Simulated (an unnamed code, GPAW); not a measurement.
# Ballistic transport through pentane-1,5-dithiol between two Pd chains, from relaxation to T(E), part 2 of 3

Aim: the conductance of pentane-1,5-dithiol between two Pd chains after relaxation, and whether geometry, basis or functional moves it most.

GPAW 26.7.0 and the unnamed code; unnamed-code plane waves; relaxation of the junction with the lead ends held; PAW set soft_1 (the session's first sound run).

So far. Step 2 (Relaxation): The relaxation lowered the energy of the cell by 2.59 eV.

## Step 3: Plane-wave reference (PBE)

Plane waves give the reference curve, free of the bias of atom-centred orbitals.

This step: unnamed-code plane waves; Landauer transmission by layers, zero bias; PAW set soft_1 (unnamed code).

File input.yaml:

```yaml
crystal:
  lattice:
    - [12.0045645656, 0.0, 0.0]
    - [0.0, 12.4848793588, 0.0]
    - [0.0, 0.0, 45.9463137447]
  atoms:
    - { symbol: Pd, position: [0.5, 0.5, 0.0272056646] }
    - { symbol: Pd, position: [0.5, 0.5, 0.0816169937] }
    - { symbol: Pd, position: [0.5, 0.5, 0.1360283229] }
    - { symbol: Pd, position: [0.5, 0.5, 0.190439652] }
    - { symbol: Pd, position: [0.5, 0.5, 0.2448509811] }
    - { symbol: Pd, position: [0.5, 0.5, 0.2992623103] }
    - { symbol: Pd, position: [0.5135609805, 0.3881523818, 0.3471335803] }
    - { symbol: Pd, position: [0.4189135816, 0.5718133803, 0.3483295628] }
    - { symbol: S, position: [0.4227681065, 0.4558638108, 0.38637931] }
    - { symbol: H, position: [0.5348972379, 0.5810228262, 0.4152263525] }
    - { symbol: H, position: [0.5920165911, 0.4494540634, 0.4159219533] }
    - { symbol: C, position: [0.5146445581, 0.4958081383, 0.4175701756] }
    - { symbol: C, position: [0.452637118, 0.4727294946, 0.4462404978] }
    - { symbol: H, position: [0.3745893583, 0.5190728829, 0.4465283609] }
    - { symbol: H, position: [0.4280937736, 0.3877402645, 0.4466342823] }
    - { symbol: H, position: [0.5458721108, 0.5831327218, 0.4737023878] }
    - { symbol: C, position: [0.5203709624, 0.4983388878, 0.4740210055] }
    - { symbol: H, position: [0.597799909, 0.4509165585, 0.4740413218] }
    - { symbol: H, position: [0.4276624242, 0.3907289436, 0.5022623629] }
    - { symbol: H, position: [0.3767600051, 0.5230074617, 0.5019992383] }
    - { symbol: C, position: [0.4538840354, 0.4752505219, 0.5021651113] }
    - { symbol: C, position: [0.5178057993, 0.4988015223, 0.5305936769] }
    - { symbol: H, position: [0.5927110325, 0.4485827272, 0.5323291156] }
    - { symbol: H, position: [0.5435745267, 0.583054583, 0.5316790603] }
    - { symbol: S, position: [0.4260538552, 0.4684477991, 0.5620183966] }
    - { symbol: Pd, position: [0.471837707, 0.5478093812, 0.6030288678] }
    - { symbol: Pd, position: [0.5236728973, 0.4438634943, 0.6484920419] }
    - { symbol: Pd, position: [0.5, 0.5, 0.7007376897] }
    - { symbol: Pd, position: [0.5, 0.5, 0.7551490189] }
    - { symbol: Pd, position: [0.5, 0.5, 0.809560348] }
    - { symbol: Pd, position: [0.5, 0.5, 0.8639716771] }
    - { symbol: Pd, position: [0.5, 0.5, 0.9183830063] }
    - { symbol: Pd, position: [0.5, 0.5, 0.9727943354] }
kpoints:
  mp_grid: { grid: [1, 1, 2] }
hamiltonian:
  xc: pbe
  pseudopotentials: { kind: paw, paw: { folder: soft_1 } }
scf:
  occupations: { method: fermi_dirac, width: 0.1 }
output:
  transmission:
    leads: [[0, 1]]
    e_range: [-2, 2]
    de: 0.025
    kmesh: [1, 1]
    reduced_basis: true
  write_potential: true
  write_density: true
  volumetric_format: npy
  elf: true
```

The run is started by

```sh
$ dft run input.yaml --threads 4 --pin off --max-ram 8192MiB --backend cpu --events-out ev --progress --plain --runs-dir out
```

Numbers of over 12 decimals in the logs are rounded to 6 here.

Log:

```text
Engine: dft, aarch64-unknown-linux-gnu
Pseudopotentials: kind: paw
Pseudopotential: Pd, paw, valence charge 18, recommended cutoff 420 eV (normal), soft_1/Pd.paw
Pseudopotential: S, paw, valence charge 6, recommended cutoff 420 eV (normal), soft_1/S.paw
Pseudopotential: H, paw, valence charge 1, recommended cutoff 420 eV (normal), soft_1/H.paw
Pseudopotential: C, paw, valence charge 4, recommended cutoff 420 eV (normal), soft_1/C.paw
Functional definition: PBE
  parameter kappa = 0.804
  parameter beta = 0.066725
  exchange = pbe_x(kappa = kappa, mu = beta*pi^2/3)
  correlation = pbe_c(beta = beta)
Error: memory limit exceeded: the `transmission` phase of `transmission` needs 8.02 GiB against the run's memory maximum of 8.00 GiB; largest carriers: transmission 6.13 GiB, source scf state 0.81 GiB, source scf tables 0.73 GiB, unmodelled-tail allowance 0.36 GiB; the layers of output.transmission grow with the square of the cell's cross-section: a lower cutoff or a narrower output.transmission.e_range takes less, and so, most of all in a narrow cell, does a wider de; where no e_range is typed, a fill by count is planned with a gap of 40 thermal energies
with nothing else changed it takes a maximum of at least 8.03 GiB, with nothing to spare, and 8.83 GiB leaves up to a tenth: --max-ram 8.83GiB where that set the maximum, else more of the term that did, and with no share typed, where 8.83 GiB is over 0.88 of the host's memory or its container's limit, a share of 0.88 or more that holds the maximum too (--max-ram-frac F), where one does; The budget is ten elevenths of [...]
`transmission` follows the SCF: where the deck gives it k-points, a mesh or a band count of its own, those are what to reduce (not on a resume, whose deck is fixed)
```

Run time: 2.5 s. Hardware: 4 threads of Arm Neoverse V1, shared host; peak memory 0.5 GiB.

The program refused the input before any cycle.

The program's message: “Error: memory limit exceeded: the `transmission` phase of `transmission` needs 8.02 GiB against the run's memory maximum of 8.00 GiB; largest carriers: transmission 6.13 GiB, source scf state 0.81 GiB …”

## Step 4: Double-zeta polarised basis

The script solves lead and junction separately, takes H and S in the orbital basis, and joins semi-infinite leads through their self-energies; the dzp basis is the working standard.

This step: GPAW LCAO, PAW setups; Landauer transmission from Green's functions with principal layers (ASE), zero bias (GPAW 26.7.0).

File run.py:

```python
import json
import numpy as np
from ase import Atoms
from ase.transport.calculators import TransportCalculator
from gpaw import GPAW, FermiDirac
from gpaw.lcao.tools import get_lcao_hamiltonian
from scipy.linalg import eigh

# The junction with lead layers at both ends, along the third cell vector
device = Atoms(
    ['Pd', 'Pd', 'Pd', 'Pd', 'Pd', 'Pd', 'Pd', 'Pd', 'S', 'H', 'H', 'C', 'C', 'H', 'H', 'H', 'C', 'H', 'H', 'H', 'C', 'C', 'H', 'H', 'S', 'Pd', 'Pd', 'Pd', 'Pd', 'Pd', 'Pd', 'Pd', 'Pd'],
    positions=[
        [6.00228, 6.24244, 1.25000],
        [6.00228, 6.24244, 3.75000],
        [6.00228, 6.24244, 6.25000],
        [6.00228, 6.24244, 8.75000],
        [6.00228, 6.24244, 11.25000],
        [6.00228, 6.24244, 13.75000],
        [6.16508, 4.84604, 15.94951],
        [5.02888, 7.13902, 16.00446],
        [5.07515, 5.69140, 17.75271],
        [6.42121, 7.25400, 19.07812],
        [7.10690, 5.61138, 19.11008],
        [6.17808, 6.19010, 19.18581],
        [5.43371, 5.90197, 20.50311],
        [4.49678, 6.48056, 20.51633],
        [5.13908, 4.84089, 20.52120],
        [6.55296, 7.28034, 21.76488],
        [6.24683, 6.22170, 21.77952],
        [7.17633, 5.62964, 21.78045],
        [5.13390, 4.87820, 23.07710],
        [4.52284, 6.52969, 23.06501],
        [5.44868, 5.93345, 23.07264],
        [6.21603, 6.22748, 24.37882],
        [7.11524, 5.60050, 24.45856],
        [6.52538, 7.27937, 24.42869],
        [5.11459, 5.84851, 25.82267],
        [5.66421, 6.83933, 27.70695],
        [6.28647, 5.54158, 29.79582],
        [6.00228, 6.24244, 32.19631],
        [6.00228, 6.24244, 34.69631],
        [6.00228, 6.24244, 37.19631],
        [6.00228, 6.24244, 39.69631],
        [6.00228, 6.24244, 42.19631],
        [6.00228, 6.24244, 44.69631]],
    cell=[[12.00456, 0.0, 0.0], [0.0, 12.48488, 0.0], [0.0, 0.0, 45.94631]],
    pbc=True)

# One principal layer of the lead: the first 5 atoms of the device
lead = Atoms(
    ['Pd', 'Pd', 'Pd', 'Pd', 'Pd'],
    positions=[
        [6.00228, 6.24244, 1.25000],
        [6.00228, 6.24244, 3.75000],
        [6.00228, 6.24244, 6.25000],
        [6.00228, 6.24244, 8.75000],
        [6.00228, 6.24244, 11.25000]],
    cell=[[12.00456, 0.0, 0.0], [0.0, 12.48488, 0.0], [0.0, 0.0, 12.5]],
    pbc=True)

settings = dict(mode='lcao', basis='dzp', xc='PBE', h=0.2,
                occupations=FermiDirac(0.1), maxiter=250,
                mixer=dict(beta=0.1, nmaxold=8, weight=100.0),
                convergence=dict(density=0.0001))
energies = np.arange(-2, 2 + 1e-9, 0.025)
eta = 0.0001
n1, n2 = 1, 1
# k and -k transmit alike, so half of the mesh across the current serves
mesh = [(i, j) for i in range(n1) for j in range(n2) if (i, j) <= (-i % n1, -j % n2)]
weights = np.array([1 if (i, j) == (-i % n1, -j % n2) else 2 for i, j in mesh]) / (n1 * n2)

# [... helper functions left out ...]
fermi_lead = ground_state(lead, (1, 1, 9), 'lead.txt')
fermi_device = ground_state(device, (1, 1, 2), 'device.txt')
# [... loop over the mesh left out, but for ...]
        # Shift the lead onto the potential of the device's first layer
        shift = ((H[:, 0, 0] - H0[:, 0, 0]) / S0[0, 0]).real.mean()
# [...]
kT = 8.617333e-5 * 300
bias = [0.1, 0.2, 0.5, 1.0, 1.5, 2.0]
# [... integrals and printing left out ...]
```

The run is started by

```sh
$ OMP_NUM_THREADS=1 OPENBLAS_NUM_THREADS=1 python run.py
```

Log:

```text
basis functions: device 573, principal layer 135
Fermi level: lead -4.4977 eV, device -4.2442 eV; lead shifted by -0.0019 eV
largest coupling past the next layer 1.07e-04 eV, largest misfit of the first layer 0.190 eV
  E-E_F (eV)   T (one spin)  [channel counts left out]
    -2.000    1.2638e-02
    -1.975    1.2410e-02
    -1.950    1.1935e-02
    -1.925    1.1290e-02
    -1.900    1.0551e-02
    -1.875    9.8500e-03
    -1.850    9.2239e-03
    -1.825    8.7257e-03
    -1.800    8.3871e-03
    -1.775    8.2329e-03
    -1.750    8.2919e-03
    -1.725    8.6069e-03
    -1.700    9.2483e-03
    -1.675    1.0334e-02
    -1.650    1.2062e-02
    -1.625    1.4759e-02
[...]
1.825    2.5006e-03
     1.850    2.4640e-03
     1.875    2.4284e-03
     1.900    2.3937e-03
     1.925    2.3598e-03
     1.950    2.3266e-03
     1.975    2.2940e-03
     2.000    2.2617e-03
conductance at 300 K: 0.010733 G0 a cell; thermopower -8.114 uV/K
current from the zero-bias T(E) at 0.1 V: 0.082851 uA
current from the zero-bias T(E) at 0.2 V: 0.16488 uA
current from the zero-bias T(E) at 0.5 V: 0.41755 uA
current from the zero-bias T(E) at 1.0 V: 0.72928 uA
current from the zero-bias T(E) at 1.5 V: 0.90705 uA
current from the zero-bias T(E) at 2.0 V: 1.1627 uA
```

This step gave:

| Quantity | Value |
| --- | --- |
| conductance | 0.01073 G₀ |
| largest coupling past the next principal layer | 1.07e-4 eV |
| largest misfit of the first principal layer | 0.1896 eV |
| shift that aligns the lead | -0.001896 eV |
| basis functions of the junction | 573 |
| basis functions of a principal layer | 135 |
| transmission at the Fermi level (one spin) | 0.01092 |

One spin. Table of transmission, zone mean by energy, zero at the Fermi level:

```
energy (eV)  transmission, zone mean
     -2.000                   0.0126
     -1.800                  0.00839
     -1.600                   0.0189
     -1.500                   0.0435
     -1.400                   0.0167
     -1.200                   0.0137
     -1.050                   0.0195
     -1.000                   0.0143
     -0.800                  0.00317
     -0.600                  0.00170
     -0.400                  0.00567
     -0.200                   0.0119
      0.000                   0.0109
      0.200                   0.0108
      0.400                  0.00958
      0.600                  0.00785
      0.800                  0.00616
      1.000                  0.00488
      1.200                  0.00398
      1.400                  0.00335
      1.600                  0.00289
      1.800                  0.00254
      2.000                  0.00226
```

Not self-consistent under bias; the bias window is split evenly. Current through one cell, from the zero-bias transmission against bias:

```
bias (V)  current through one cell, from the zero-bias transmission (μA)
   0.100                                                          0.0829
   0.200                                                           0.165
   0.500                                                           0.418
   1.000                                                           0.729
   1.500                                                           0.907
   2.000                                                            1.16
```

Table of transmission of the three most open eigenchannels by energy, zero at the Fermi level:

| energy (eV) | channel 1 | channel 2 | channel 3 |
| --- | --- | --- | --- |
| -2.000 | 0.0126 | 3.9e-7 | 4.6e-8 |
| -1.900 | 0.0106 | 3.9e-7 | 7.4e-8 |
| -1.800 | 0.00839 | 4.5e-7 | 5.3e-8 |
| -1.700 | 0.00925 | 8.7e-7 | 4.1e-9 |
| -1.600 | 0.0189 | 5.7e-6 | 9.4e-9 |
| -1.500 | 0.0435 | 5.6e-6 | 3.0e-8 |
| -1.400 | 0.0167 | 1.4e-6 | 1.2e-8 |
| -1.300 | 0.0102 | 2.2e-6 | 9.6e-9 |
| -1.200 | 0.0137 | 5.7e-6 | 1.7e-7 |
| -1.100 | 0.0179 | 1.7e-5 | 5.5e-7 |
| -1.000 | 0.0142 | 2.7e-5 | 2.4e-6 |
| -0.900 | 0.00815 | 4.3e-5 | 2.2e-6 |
| -0.800 | 0.00305 | 1.2e-4 | 2.6e-6 |
| -0.700 | 9.7e-4 | 1.2e-4 | 4.2e-6 |
| -0.600 | 0.00156 | 1.3e-4 | 4.7e-6 |
| -0.500 | 0.00163 | 6.2e-5 | 5.2e-6 |
| -0.400 | 0.00562 | 3.0e-5 | 2.1e-5 |
| -0.300 | 0.00943 | 6.4e-5 | 4.4e-6 |
| -0.200 | 0.0116 | 2.5e-4 | 2.3e-6 |
| -0.100 | 0.00792 | 0.00129 | 1.5e-6 |
| 0.000 | 0.0106 | 3.3e-4 | 9.3e-7 |
| 0.100 | 0.0113 | 1.1e-4 | 2.6e-7 |
| 0.200 | 0.0108 | 0 | 0 |
| 0.300 | 0.0103 | 0 | 0 |
| 0.400 | 0.00958 | 0 | 0 |
| 0.500 | 0.00875 | 0 | 0 |
| 0.600 | 0.00785 | 0 | 0 |
| 0.700 | 0.00696 | 0 | 0 |
| 0.800 | 0.00616 | 0 | 0 |
| 0.900 | 0.00546 | 0 | 0 |
| 1.000 | 0.00488 | 0 | 0 |
| 1.100 | 0.00439 | 0 | 0 |
| 1.200 | 0.00398 | 0 | 0 |
| 1.300 | 0.00364 | 0 | 0 |
| 1.400 | 0.00335 | 0 | 0 |
| 1.500 | 0.00310 | 0 | 0 |
| 1.600 | 0.00289 | 0 | 0 |
| 1.700 | 0.00270 | 0 | 0 |
| 1.800 | 0.00254 | 0 | 0 |
| 1.900 | 0.00239 | 0 | 0 |
| 2.000 | 0.00226 | 0 | 0 |

Couplings past the next layer reach 1.1e-4 eV, small enough to drop; the matrix elements of the cell's first layer differ from the bulk lead's by up to 0.19 eV. That layer keeps its own values in the calculation, and only beyond it is the lead taken as perfect. The Fermi levels of lead and junction count from different zeros of potential, one for each periodic cell; with both set to zero, the small remaining shift is what aligns them. By hand: G = 0.01073 × 77.48 μS = 0.832 μS, a resistance of 1203 kΩ; at 0.1 V a linear junction would pass 0.0832 μA, and the integral over the bias window gives 0.0829 μA.

## Step 5: GPAW, szp: basis = "szp(dzp)"

One radial function a shell plus polarisation makes the matrices smaller; the question is what that costs.

run.py, as its differences from that of step 4:

```diff
@@ -60,3 +60,3 @@
 
-settings = dict(mode='lcao', basis='dzp', xc='PBE', h=0.2,
+settings = dict(mode='lcao', basis='szp(dzp)', xc='PBE', h=0.2,
                 occupations=FermiDirac(0.1), maxiter=250,
```

Log:

```text
basis functions: device 343, principal layer 75
Fermi level: lead -4.6578 eV, device -4.5370 eV; lead shifted by -0.0004 eV
largest coupling past the next layer 1.09e-04 eV, largest misfit of the first layer 0.151 eV
  E-E_F (eV)   T (one spin)  [channel counts left out]
    -2.000    8.5950e-03
    -1.975    8.4574e-03
    -1.950    8.1036e-03
    -1.925    7.6454e-03
    -1.900    7.1960e-03
    -1.875    6.8271e-03
    -1.850    6.5994e-03
    -1.825    6.5538e-03
    -1.800    6.7360e-03
    -1.775    7.2144e-03
    -1.750    8.1045e-03
    -1.725    9.6057e-03
    -1.700    1.2049e-02
    -1.675    1.5896e-02
    -1.650    2.1355e-02
    -1.625    2.7046e-02
[...]
1.825    3.0748e-03
     1.850    3.0637e-03
     1.875    3.0543e-03
     1.900    3.0464e-03
     1.925    3.0402e-03
     1.950    3.0355e-03
     1.975    3.0323e-03
     2.000    3.0307e-03
conductance at 300 K: 0.0094603 G0 a cell; thermopower -6.505 uV/K
current from the zero-bias T(E) at 0.1 V: 0.072703 uA
current from the zero-bias T(E) at 0.2 V: 0.14199 uA
current from the zero-bias T(E) at 0.5 V: 0.31046 uA
current from the zero-bias T(E) at 1.0 V: 0.4612 uA
current from the zero-bias T(E) at 1.5 V: 0.60895 uA
current from the zero-bias T(E) at 2.0 V: 0.7629 uA
```

This step gave:

```yaml
conductance: 0.009460 G₀
largest_coupling_past_the_next_principal_layer: 1.09e-4 eV
largest_misfit_of_the_first_principal_layer: 0.1506 eV
shift_that_aligns_the_lead: -4.21e-4 eV
basis_functions_of_the_junction: 343
basis_functions_of_a_principal_layer: 75
transmission_at_the_fermi_level_one_spin: 0.009709
```

One spin. The transmission, zone mean by energy, zero at the Fermi level:

```
energy (eV)  transmission, zone mean
     -2.000                  0.00860
     -1.900                  0.00720
     -1.800                  0.00674
     -1.700                   0.0120
     -1.600                   0.0279
     -1.500                   0.0106
     -1.400                  0.00797
     -1.325                   0.0106
     -1.300                   0.0104
     -1.200                  0.00323
     -1.100                  0.00202
     -1.000                  0.00306
     -0.900                  0.00319
     -0.800                  0.00272
     -0.700                  0.00583
     -0.600                  0.00121
     -0.500                  0.00115
     -0.400                  0.00128
     -0.300                  0.00165
     -0.200                  0.00730
     -0.100                  0.00845
      0.000                  0.00971
      0.075                   0.0110
      0.100                  0.00780
      0.200                  0.00673
      0.300                  0.00616
      0.400                  0.00588
      0.500                  0.00572
      0.600                  0.00556
      0.700                  0.00535
      0.800                  0.00508
      0.900                  0.00478
      1.000                  0.00447
      1.100                  0.00419
      1.200                  0.00393
      1.300                  0.00371
      1.400                  0.00352
      1.500                  0.00337
      1.600                  0.00325
      1.700                  0.00315
      1.800                  0.00309
      1.900                  0.00305
      2.000                  0.00303
```

Not self-consistent under bias; the bias window is split evenly. The current through one cell, from the zero-bias transmission by bias:

```csv
bias (V),"current through one cell, from the zero-bias transmission (μA)"
0.100,0.0727
0.200,0.142
0.500,0.310
1.000,0.461
1.500,0.609
2.000,0.763
```

Transmission of the three most open eigenchannels against energy, zero at the Fermi level:

```csv
energy (eV),channel 1,channel 2,channel 3
-2.000,0.00859,2.3e-7,2.6e-8
-1.900,0.00720,3.3e-7,8.4e-8
-1.800,0.00674,5.4e-7,1.2e-7
-1.700,0.0120,9.4e-7,1.2e-7
-1.600,0.0279,1.2e-6,9.1e-8
-1.500,0.0106,1.8e-7,6.5e-8
-1.400,0.00797,5.8e-7,2.2e-10
-1.300,0.0104,1.7e-6,9.3e-8
-1.200,0.00322,4.8e-6,2.6e-7
-1.100,0.00201,1.1e-5,1.5e-6
-1.000,0.00303,2.0e-5,1.4e-6
-0.900,0.00311,7.6e-5,2.4e-6
-0.800,0.00251,2.0e-4,3.6e-6
-0.700,0.00577,4.8e-5,4.2e-6
-0.600,0.00116,5.6e-5,7.2e-7
-0.500,0.00109,5.1e-5,2.4e-6
-0.400,0.00126,2.3e-5,1.0e-6
-0.300,0.00159,6.3e-5,5.0e-8
-0.200,0.00705,2.5e-4,2.1e-6
-0.100,0.00657,0.00188,1.5e-6
0.000,0.00935,3.6e-4,5.1e-7
0.100,0.00780,2.3e-12,0
0.200,0.00673,0,0
0.300,0.00616,0,0
0.400,0.00588,0,0
0.500,0.00572,0,0
0.600,0.00556,0,0
0.700,0.00535,0,0
0.800,0.00508,0,0
0.900,0.00478,0,0
1.000,0.00447,0,0
1.100,0.00419,0,0
1.200,0.00393,0,0
1.300,0.00371,0,0
1.400,0.00352,0,0
1.500,0.00337,0,0
1.600,0.00325,0,0
1.700,0.00315,0,0
1.800,0.00309,0,0
1.900,0.00305,0,0
2.000,0.00303,0,0
```

The conductance, 0.00946 G₀, lies 12 % below that of the dzp run.

## Step 6: GPAW, sz: basis = "sz(dzp)"

One function for each valence shell of the setup, as for a first survey of a large system.

run.py, as its differences from that of step 5:

```diff
@@ -60,3 +60,3 @@
 
-settings = dict(mode='lcao', basis='szp(dzp)', xc='PBE', h=0.2,
+settings = dict(mode='lcao', basis='sz(dzp)', xc='PBE', h=0.2,
                 occupations=FermiDirac(0.1), maxiter=250,
```

Log:

```text
basis functions: device 230, principal layer 60
Fermi level: lead -4.6829 eV, device -4.5826 eV; lead shifted by 0.0014 eV
largest coupling past the next layer 1.08e-04 eV, largest misfit of the first layer 0.152 eV
  E-E_F (eV)   T (one spin)  channels
    -2.000    4.7264e-03    3.0000
    -1.975    4.5694e-03    3.0000
    -1.950    4.3388e-03    3.0000
[...]
1.975    2.6295e-03    1.0000
     2.000    2.6328e-03    1.0000
conductance at 300 K: 0.0068586 G0 a cell; thermopower -7.515 uV/K
current from the zero-bias T(E) at 0.1 V: 0.052526 uA
current from the zero-bias T(E) at 0.2 V: 0.10229 uA
current from the zero-bias T(E) at 0.5 V: 0.23252 uA
current from the zero-bias T(E) at 1.0 V: 0.35468 uA
current from the zero-bias T(E) at 1.5 V: 0.45948 uA
current from the zero-bias T(E) at 2.0 V: 0.57843 uA
```

Numbers from this step:

| Item | Value |
| --- | --- |
| conductance | 0.006859 G₀ |
| largest coupling past the next principal layer | 1.08e-4 eV |
| largest misfit of the first principal layer | 0.1516 eV |
| shift that aligns the lead | 0.001411 eV |
| basis functions of the junction | 230 |
| basis functions of a principal layer | 60 |
| transmission at the Fermi level (one spin) | 0.007107 |
| open channels of the lead at the Fermi level (one spin) | 4 |

The conductance, 0.00686 G₀, lies 36 % below that of the dzp run.

[end of part 2 of 3]

[Logs are printed without paths, hosts, clocks, repeated set-up lines and the standing remarks that a program may print on its own settings, such as how far it seeks lower states.]

[Hosts, paths, dates, database ids (printed as entryN), source tags and the programs' standing remarks are cut or masked in the printed files.]
